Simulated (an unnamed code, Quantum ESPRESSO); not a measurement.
# W(100), 3 layers, 2×2 cell, Cl on a top site: simulated STM images, part 2 of 5

What would a tunnelling microscope show on W(100), 3 layers, 2×2 cell, Cl on a top site at either bias?

Quantum ESPRESSO 7.5; plane-wave DFT, PBE, GBRV ultrasoft pseudopotentials; geometry and cross-check by the unnamed code with PAW datasets.

So far. Step 2 (Relaxation with the unnamed code): The relaxation lowers the energy by 62 meV an atom. Held were the atoms numbered 1, 2, 3 and 4; the forces quoted are those on the free ones.

**3. Ground state**

The faces differ, yet the run goes without a dipole correction: the window maps sit close to the surface, but its vacuum levels are no clean work functions.

Level of this step: plane-wave DFT, PBE, GBRV ultrasoft pseudopotentials (Quantum ESPRESSO 7.5).

scf.in

```
&control
  prefix = 'scf'
  outdir = './out'
  pseudo_dir = './pseudo'
  calculation = 'scf'
  tprnfor = .true.
/
&system
  ibrav = 0
  nat = 13
  ntyp = 2
  ecutwfc = 40
  ecutrho = 200
  occupations = 'smearing'
  smearing = 'gaussian'
  degauss = 0.01
/
&electrons
  conv_thr = 1e-07
  mixing_beta = 0.4
  electron_maxstep = 120
  mixing_mode = 'local-TF'
/
ATOMIC_SPECIES
  W   183.8400  w_pbe_v1.2.uspp.F.UPF
  Cl  35.4500  cl_pbe_v1.4.uspp.F.UPF
CELL_PARAMETERS angstrom
  6.32000000000000 0.00000000000000 0.00000000000000
  0.00000000000000 6.32000000000000 0.00000000000000
  0.00000000000000 0.00000000000000 20.16000000000000
ATOMIC_POSITIONS crystal
  W   0.000000000000 0.000000000000 0.372023809500
  W   0.000000000000 0.500000000000 0.372023809500
  W   0.500000000000 0.000000000000 0.372023809500
  W   0.500000000000 0.500000000000 0.372023809500
  W   0.249155548831 0.249155548831 0.446157954751
  W   0.249155548831 0.750844451169 0.446157954751
  W   0.750844451169 0.249155548831 0.446157954751
  W   0.750844451169 0.750844451169 0.446157954751
  W   -0.000000000000 0.000000000000 0.524631878220
  W   -0.000000000000 0.500000000000 0.518705600124
  W   0.500000000000 -0.000000000000 0.518705600124
  W   0.500000000000 0.500000000000 0.518890476131
  Cl  -0.000000000000 0.000000000000 0.639645472889
K_POINTS automatic
  4 4 1 0 0 0
```

The run is started by

```
> OMP_NUM_THREADS=1 mpirun -n 4 pw.x -nk 1 -in scf.in > scf.out
```

Log:

```text
Program PWSCF v.7.5 starts
[citation notice left out]

     Parallel version (MPI & OpenMP), running on       4 processor cores
     Number of MPI processes:                 4
     Threads/MPI process:                     1

     MPI processes distributed on     1 nodes
[...]
Current dimensions of program PWSCF are:
     Max number of different atomic species (ntypx) = 10
     Max number of k-points (npk) =  40000
     Max angular momentum in pseudopotentials (lmaxx) =  4
     Message from routine setup:
     using ibrav=0 with symmetry is DISCOURAGED, use correct ibrav instead

     R & G space division:  proc/nbgrp/npool/nimage =       4
     Subspace diagonalization in iterative solution of the eigenvalue problem:
     a serial algorithm will be used

     Parallelization info
     --------------------
     sticks:   dense  smooth     PW     G-vecs:    dense   smooth      PW
     Min         563     451    126                64848    46389    6894
     Max         564     455    128                64853    46390    6899
     Sum        2253    1813    509               259399   185557   27581

     Using Slab Decomposition

     bravais-lattice index     =            0
     lattice parameter (alat)  =      11.9431  a.u.
     unit-cell volume          =    5434.0207 (a.u.)^3
     number of atoms/cell      =           13
     number of atomic types    =            2
     number of electrons       =       175.00
     number of Kohn-Sham states=          106
     kinetic-energy cutoff     =      40.0000  Ry
     charge density cutoff     =     200.0000  Ry
     scf convergence threshold =      1.0E-07
     mixing beta               =       0.4000
     number of iterations used =            8  local-TF  mixing
     Exchange-correlation=  SLA  PW   PBX  PBC
                           (   1   4   3   4   0   0   0)

     celldm(1)=  11.943069  celldm(2)=   0.000000  celldm(3)=   0.000000
     celldm(4)=   0.000000  celldm(5)=   0.000000  celldm(6)=   0.000000

     crystal axes: (cart. coord. in units of alat)
               a(1) = (   1.000000   0.000000   0.000000 )
               a(2) = (   0.000000   1.000000   0.000000 )
               a(3) = (   0.000000   0.000000   3.189873 )

     reciprocal axes: (cart. coord. in units 2 pi/alat)
               b(1) = (  1.000000  0.000000  0.000000 )
               b(2) = (  0.000000  1.000000  0.000000 )
               b(3) = (  0.000000  0.000000  0.313492 )

     PseudoPot. # 1 for W  read from file:
     ./pseudo/w_pbe_v1.2.uspp.F.UPF
     Pseudo is Ultrasoft + core correction, Zval = 14.0
     Generated by new atomic code, or converted to UPF format
     Using radial grid of  923 points,  8 beta functions with:
                l(1) =   0
                l(2) =   0
                l(3) =   0
                l(4) =   1
                l(5) =   1
                l(6) =   2
                l(7) =   2
                l(8) =   3
     Q(r) pseudized with  6 coefficients,  rinner =    1.350   1.350   1.350
                                                       1.350   1.350   1.350
                                                       1.350

     PseudoPot. # 2 for Cl read from file:
     ./pseudo/cl_pbe_v1.4.uspp.F.UPF
     Pseudo is Ultrasoft + core correction, Zval =  7.0
     Generated by new atomic code, or converted to UPF format
     Using radial grid of  909 points,  6 beta functions with:
                l(1) =   0
                l(2) =   0
                l(3) =   1
                l(4) =   1
                l(5) =   2
                l(6) =   2
     Q(r) pseudized with  8 coefficients,  rinner =    1.300   1.300   1.300
                                                       1.300   1.300

     atomic species   valence    mass     pseudopotential
     W                14.00   183.84000     W ( 1.00)
     Cl                7.00    35.45000     Cl( 1.00)

      8 Sym. Ops. (no inversion) found

   Cartesian axes

     site n.     atom                  positions (alat units)
         1        W      tau(   1) = (   0.0000000   0.0000000   1.1867089  )
         2        W      tau(   2) = (   0.0000000   0.5000000   1.1867089  )
         3        W      tau(   3) = (   0.5000000   0.0000000   1.1867089  )
         4        W      tau(   4) = (   0.5000000   0.5000000   1.1867089  )
         5        W      tau(   5) = (   0.2491555   0.2491555   1.4231874  )
         6        W      tau(   6) = (   0.2491555   0.7508445   1.4231874  )
         7        W      tau(   7) = (   0.7508445   0.2491555   1.4231874  )
         8        W      tau(   8) = (   0.7508445   0.7508445   1.4231874  )
         9        W      tau(   9) = (   0.0000000   0.0000000   1.6735093  )
        10        W      tau(  10) = (   0.0000000   0.5000000   1.6546052  )
        11        W      tau(  11) = (   0.5000000   0.0000000   1.6546052  )
        12        W      tau(  12) = (   0.5000000   0.5000000   1.6551949  )
        13        Cl     tau(  13) = (   0.0000000   0.0000000   2.0403881  )

     number of k points=     6  Gaussian smearing, width (Ry)=  0.0100
                       cart. coord. in units 2pi/alat
        k(    1) = (   0.0000000   0.0000000   0.0000000), wk =   0.1250000
        k(    2) = (   0.0000000   0.2500000   0.0000000), wk =   0.5000000
        k(    3) = (   0.0000000  -0.5000000   0.0000000), wk =   0.2500000
        k(    4) = (   0.2500000   0.2500000   0.0000000), wk =   0.5000000
        k(    5) = (   0.2500000  -0.5000000   0.0000000), wk =   0.5000000
        k(    6) = (  -0.5000000  -0.5000000   0.0000000), wk =   0.1250000

     Dense  grid:   259399 G-vectors     FFT dimensions: (  54,  54, 180)

     Smooth grid:   185557 G-vectors     FFT dimensions: (  50,  50, 160)

     Initial potential from superposition of free atoms

     starting charge     173.7959, renormalised to     175.0000

     negative rho (up, down):  7.848E-01 0.000E+00
     Starting wfcs are  160 randomized atomic wfcs

     Self-consistent Calculation

     iteration #  1     ecut=    40.00 Ry     beta= 0.40
     Davidson diagonalization with overlap
     ethr =  1.00E-02,  avg # of iterations =  2.0

     negative rho (up, down):  7.822E-01 0.000E+00

     total energy              =   -1941.89140439 Ry
     estimated scf accuracy    <       3.85989394 Ry

[...]
-13.4009  -5.7151  -3.3015  -3.3015  -3.0964  -2.7548  -2.5583  -2.5548
    -2.4840  -2.2817  -2.1064  -1.9776  -1.6634  -1.6634  -1.6309  -1.3101
    -0.6182  -0.6182  -0.4201  -0.4201  -0.0018   0.0126   0.0931   0.1177
     0.2131   0.2131   0.3212   0.5203   0.6904   0.6904   1.6032   1.6032
     1.6621   1.6621   1.7243   2.1103   2.5091   2.5091   2.5297   2.5574
     2.6036   3.4005   3.4005   3.5073   3.5477   3.5477   3.5900   3.7416
     3.7416   3.9395   4.0512   4.0512   4.2525   4.2710   4.4567   4.4827
     4.8111   5.1588

          k = 0.0000 0.2500 0.0000 ( 23216 PWs)   bands (ev):

   -71.8772 -71.6919 -71.6699 -71.6499 -71.6465 -71.6119 -71.6036 -71.5888
   -71.4498 -71.4445 -71.4429 -71.4179 -36.5241 -36.5007 -36.4501 -36.3950
   -36.2866 -36.2789 -36.2670 -36.1690 -36.0776 -36.0740 -36.0443 -36.0009
   -35.9952 -35.9592 -35.8946 -35.8875 -35.8612 -35.8399 -35.8387 -35.8154
   -35.7529 -35.7281 -35.6877 -35.6436 -35.5505 -35.5222 -35.5041 -35.4310
   -35.3972 -35.3479 -35.3448 -35.3215 -35.3081 -35.3052 -35.2487 -35.2248
   -13.4005  -5.3868  -3.6329  -3.0099  -2.9401  -2.5595  -2.4641  -2.3980
    -2.2463  -2.1415  -1.9778  -1.9090  -1.8183  -1.6803  -1.5108  -1.4057
    -0.7354  -0.7005  -0.4635  -0.3517  -0.2363  -0.1874  -0.1856   0.1062
     0.1257   0.2733   0.2831   0.5061   0.7436   0.9669   1.0771   1.3808
     1.4611   1.7230   1.9465   1.9599   2.5417   2.6232   2.7318   2.8202
     2.8803   2.9169   3.0156   3.0626   3.0935   3.2626   3.3528   3.5363
     3.5788   3.8293   3.9279   3.9395   3.9698   4.0561   4.2734   4.2765
     4.3307   4.5457

          k = 0.0000-0.5000 0.0000 ( 23224 PWs)   bands (ev):

   -71.8770 -71.6817 -71.6788 -71.6484 -71.6483 -71.6129 -71.6057 -71.5891
   -71.4466 -71.4462 -71.4327 -71.4274 -36.4934 -36.4717 -36.4268 -36.3785
   -36.2796 -36.2322 -36.2093 -36.1972 -36.1762 -36.1347 -36.0290 -35.9875
   -35.9867 -35.9407 -35.9383 -35.9288 -35.8690 -35.8680 -35.8426 -35.8314
   -35.7934 -35.7553 -35.7371 -35.6444 -35.4630 -35.4083 -35.4079 -35.3946
   -35.3816 -35.3633 -35.3599 -35.3470 -35.3457 -35.3240 -35.2719 -35.2655
   -13.4001  -4.5612  -4.5054  -2.9362  -2.3890  -2.2691  -2.2524  -2.2446
    -2.1240  -2.1161  -2.0170  -1.7151  -1.6436  -1.5525  -1.3933  -1.3066
    -1.0984  -1.0388  -0.7919  -0.6628  -0.5746  -0.4696   0.0762   0.0908
     0.2755   0.3107   0.7584   0.7657   0.7779   0.8198   0.9083   0.9765
     1.5241   1.5693   1.5718   1.6284   2.2401   2.2576   2.3653   2.5411
     2.6463   2.8545   2.9024   3.0892   3.0919   3.1195   3.4235   3.5743
     3.6411   3.7543   3.8013   3.8068   4.0728   4.1692   4.1997   4.2155
     4.2534   4.2889

          k = 0.2500 0.2500 0.0000 ( 23219 PWs)   bands (ev):

   -71.8771 -71.6879 -71.6720 -71.6493 -71.6468 -71.6138 -71.6057 -71.5891
   -71.4445 -71.4443 -71.4428 -71.4216 -36.4927 -36.4807 -36.4056 -36.3963
   -36.2919 -36.2452 -36.2443 -36.1601 -36.1408 -36.0781 -36.0776 -36.0554
   -36.0283 -35.9312 -35.9105 -35.8753 -35.8740 -35.8397 -35.8173 -35.8109
   -35.7885 -35.7253 -35.7046 -35.6826 -35.5338 -35.5274 -35.4544 -35.3962
   -35.3818 -35.3632 -35.3543 -35.3215 -35.3118 -35.2841 -35.2534 -35.2451
   -13.4001  -5.0634  -3.3838  -3.2785  -2.8742  -2.3068  -2.2892  -2.1515
    -2.1441  -1.9984  -1.9319  -1.7813  -1.6838  -1.6800  -1.4181  -1.3764
    -0.8213  -0.6680  -0.5988  -0.5087  -0.4105  -0.2184  -0.1899  -0.0500
    -0.0394   0.0292   0.0332   0.4035   0.5895   1.0826   1.2574   1.4872
     1.7610   1.7655   1.8843   2.0579   2.1504   2.1788   2.1893   2.4173
     2.4537   2.5371   2.5769   2.9076   2.9774   3.0335   3.1255   3.2376
     3.5808   3.7055   3.7770   3.9690   4.1039   4.1208   4.1952   4.2736
     4.3199   4.4427

          k = 0.2500-0.5000 0.0000 ( 23248 PWs)   bands (ev):

   -71.8769 -71.6798 -71.6783 -71.6480 -71.6479 -71.6159 -71.6075 -71.5893
   -71.4443 -71.4430 -71.4344 -71.4296 -36.4571 -36.4314 -36.4094 -36.3567
   -36.2839 -36.2479 -36.1958 -36.1823 -36.1660 -36.1279 -36.1229 -36.1095
   -36.0007 -35.9465 -35.8810 -35.8743 -35.8704 -35.8475 -35.8303 -35.8135
   -35.7771 -35.7753 -35.7444 -35.6945 -35.4936 -35.4757 -35.4642 -35.4331
   -35.3550 -35.3479 -35.3163 -35.3146 -35.3133 -35.3009 -35.2664 -35.2644
   -13.3998  -4.2635  -4.1877  -3.0026  -2.5746  -2.3064  -2.0997  -1.9794
    -1.9088  -1.9057  -1.7174  -1.7107  -1.4504  -1.4083  -1.2655  -1.1708
    -1.0279  -0.9633  -0.8013  -0.6911  -0.4076  -0.4047  -0.3540  -0.3100
    -0.2031  -0.1689   0.2006   0.2093   0.9372   0.9636   1.0493   1.0831
     1.4051   1.5089   1.6982   1.7554   2.1423   2.2229   2.2726   2.3383
     2.4355   2.4618   2.5767   2.5876   2.6544   2.7142   2.7425   2.9222
     3.6282   3.6929   3.7220   3.7878   3.9464   3.9801   4.0098   4.5310
     4.5726   4.7226

          k =-0.5000-0.5000 0.0000 ( 23212 PWs)   bands (ev):

   -71.8767 -71.6777 -71.6777 -71.6474 -71.6474 -71.6191 -71.6093 -71.5896
   -71.4404 -71.4377 -71.4377 -71.4340 -36.4125 -36.3623 -36.3623 -36.3089
   -36.2987 -36.2743 -36.2529 -36.2529 -36.1662 -36.1469 -36.1469 -36.1315
   -35.9580 -35.9155 -35.9155 -35.8338 -35.8260 -35.8260 -35.8227 -35.8150
   -35.8120 -35.7835 -35.7628 -35.7628 -35.5056 -35.4993 -35.4993 -35.4726
   -35.3340 -35.3340 -35.2987 -35.2982 -35.2846 -35.2833 -35.2677 -35.2677
   -13.3994  -3.6611  -3.4145  -3.4145  -3.3664  -2.4233  -1.8494  -1.8494
    -1.2426  -1.2426  -1.1806  -1.1477  -1.1337  -1.1337  -1.1250  -1.1160
    -1.0654  -1.0358  -0.9326  -0.9326  -0.8289  -0.7103  -0.7103  -0.6196
    -0.2941  -0.2941  -0.2510  -0.2313   0.5397   0.5840   0.6231   0.6231
     1.6614   1.8343   1.9445   1.9445   2.0374   2.0719   2.0719   2.0856
     2.1625   2.2730   2.3374   2.3374   2.4511   2.5838   2.5838   2.6050
     3.3635   3.4692   3.4692   3.6146   3.8484   3.8484   3.8777   5.0557
     5.0927   5.1252

     the Fermi energy is     2.4628 ev

!    total energy              =   -1941.61710786 Ry
     estimated scf accuracy    <       0.00000005 Ry
     smearing contrib. (-TS)   =      -0.01461513 Ry
     internal energy E=F+TS    =   -1941.60249272 Ry

     The total energy is F=E-TS. E is the sum of the following terms:
     one-electron contribution =   -9955.51292814 Ry
     hartree contribution      =    4958.23412566 Ry
     xc contribution           =    -503.01617398 Ry
     ewald contribution        =    3558.69248373 Ry

     convergence has been achieved in  21 iterations

     negative rho (up, down):  8.069E-01 0.000E+00

     Forces acting on atoms (cartesian axes, Ry/au):

     atom    1 type  1   force =     0.00000000    0.00000000   -0.00103230
     atom    2 type  1   force =     0.00000000    0.00000000   -0.00132518
     atom    3 type  1   force =     0.00000000    0.00000000   -0.00132518
     atom    4 type  1   force =     0.00000000    0.00000000   -0.00261168
     atom    5 type  1   force =     0.00026891    0.00026891   -0.00001377
     atom    6 type  1   force =     0.00026891   -0.00026891   -0.00001377
     atom    7 type  1   force =    -0.00026891    0.00026891   -0.00001377
     atom    8 type  1   force =    -0.00026891   -0.00026891   -0.00001377
     atom    9 type  1   force =     0.00000000    0.00000000    0.00101243
     atom   10 type  1   force =     0.00000000    0.00000000    0.00165108
     atom   11 type  1   force =     0.00000000    0.00000000    0.00165108
     atom   12 type  1   force =     0.00000000    0.00000000    0.00162489
     atom   13 type  2   force =     0.00000000    0.00000000    0.00040991

     Total force =     0.004611     Total SCF correction =     0.000819
     SCF correction compared to forces is large: reduce conv_thr to get better values

[...]
=------------------------------------------------------------------------------=
   JOB DONE.
=------------------------------------------------------------------------------=
```

Read from the output:

```
free energy             : -26417.0465 eV
energy at zero smearing : -26416.9471 eV
Fermi energy            : 2.463 eV
```

**4. Potential by pp.x**

The electrostatic potential (plot_num = 11) is written and averaged over planes.

pot.in

```
&inputpp
  prefix = 'scf'
  outdir = './out'
  filplot = 'pot.dat'
  plot_num = 11
/
```

The run is started by

```
> OMP_NUM_THREADS=1 mpirun -n 4 pp.x -in pot.in > pot.out
```

Log:

```text
[banner, memory and clock lines left out]
Program POST-PROC v.7.5 starts

          URL

     ./out/scf.save/

     IMPORTANT: XC functional enforced from input :
     Exchange-correlation= PBE
                           (   1   4   3   4   0   0   0)
     Any further DFT definition will be discarded
     Please, verify this is what you really want

     negative rho (up, down):  8.069E-01 0.000E+00

     Calling punch_plot, plot_num =  11
     Writing data to file  pot.dat
     Message from routine chdens:
     namelist plot not found or invalid, exiting
```

This step gave:

* slope of the potential above: -0.02746 eV/Å
* upper vacuum line continued to the top atoms, over the Fermi level: 4.507 eV
* slope of the potential below: -0.02845 eV/Å
* lower vacuum line continued to the bottom atoms, over the Fermi level: 4.095 eV

The potential energy, planar mean oscillates, so the rows of the table below give means over windows of 1 Å about each position, cut where the curve ends. Its maxima inside the range that stand out by 2 % of the span (Å: eV): 8.3: -9.43, 9.7: -9.49, 12.1: 2.31. Its minima: 7.6: -10.6, 9.0: -11.1, 10.4: -10.6, 12.9: -0.299.

Electrostatic potential energy of an electron; zero at the Fermi level. Potential energy, planar mean against z; means over each step:

z (Å), potential energy, planar mean (eV) and a bar from the least value:
```
        0        4.3 ##############################
        1        4.3 ##############################
        2        4.3 ##############################
        3        4.2 ##############################
        4        4.2 #############################
        5        4.0 #############################
        6        2.2 ##########################
        7       -6.4 ########
        8       -9.9 #
        9      -10.6 
       10      -10.0 #
       11       -6.4 ########
       12        1.5 ########################
       13        0.8 #######################
       14        4.0 #############################
       15        4.4 ##############################
       16        4.4 ##############################
       17        4.4 ##############################
       18        4.4 ##############################
       19        4.3 ##############################
       20        4.3 ##############################
```

The vacuum slopes by 27 meV/Å, alike on both sides: the field of the images of an uncorrected polar slab, so these levels are no clean work functions.

[end of part 2 of 5]

[Logs are printed without paths, hosts, clocks, repeated set-up lines and the standing remarks that a program may print on its own settings, such as how far it seeks lower states.]

[Hosts, paths, dates, database ids (printed as entryN), source tags and the programs' standing remarks are cut or masked in the printed files.]

[Maps of the electrostatic potential energy from the unnamed code leave out the sawtooth potential of an applied field or a dipole correction, so their vacuum need not be flat; planar profiles and work functions include it.]
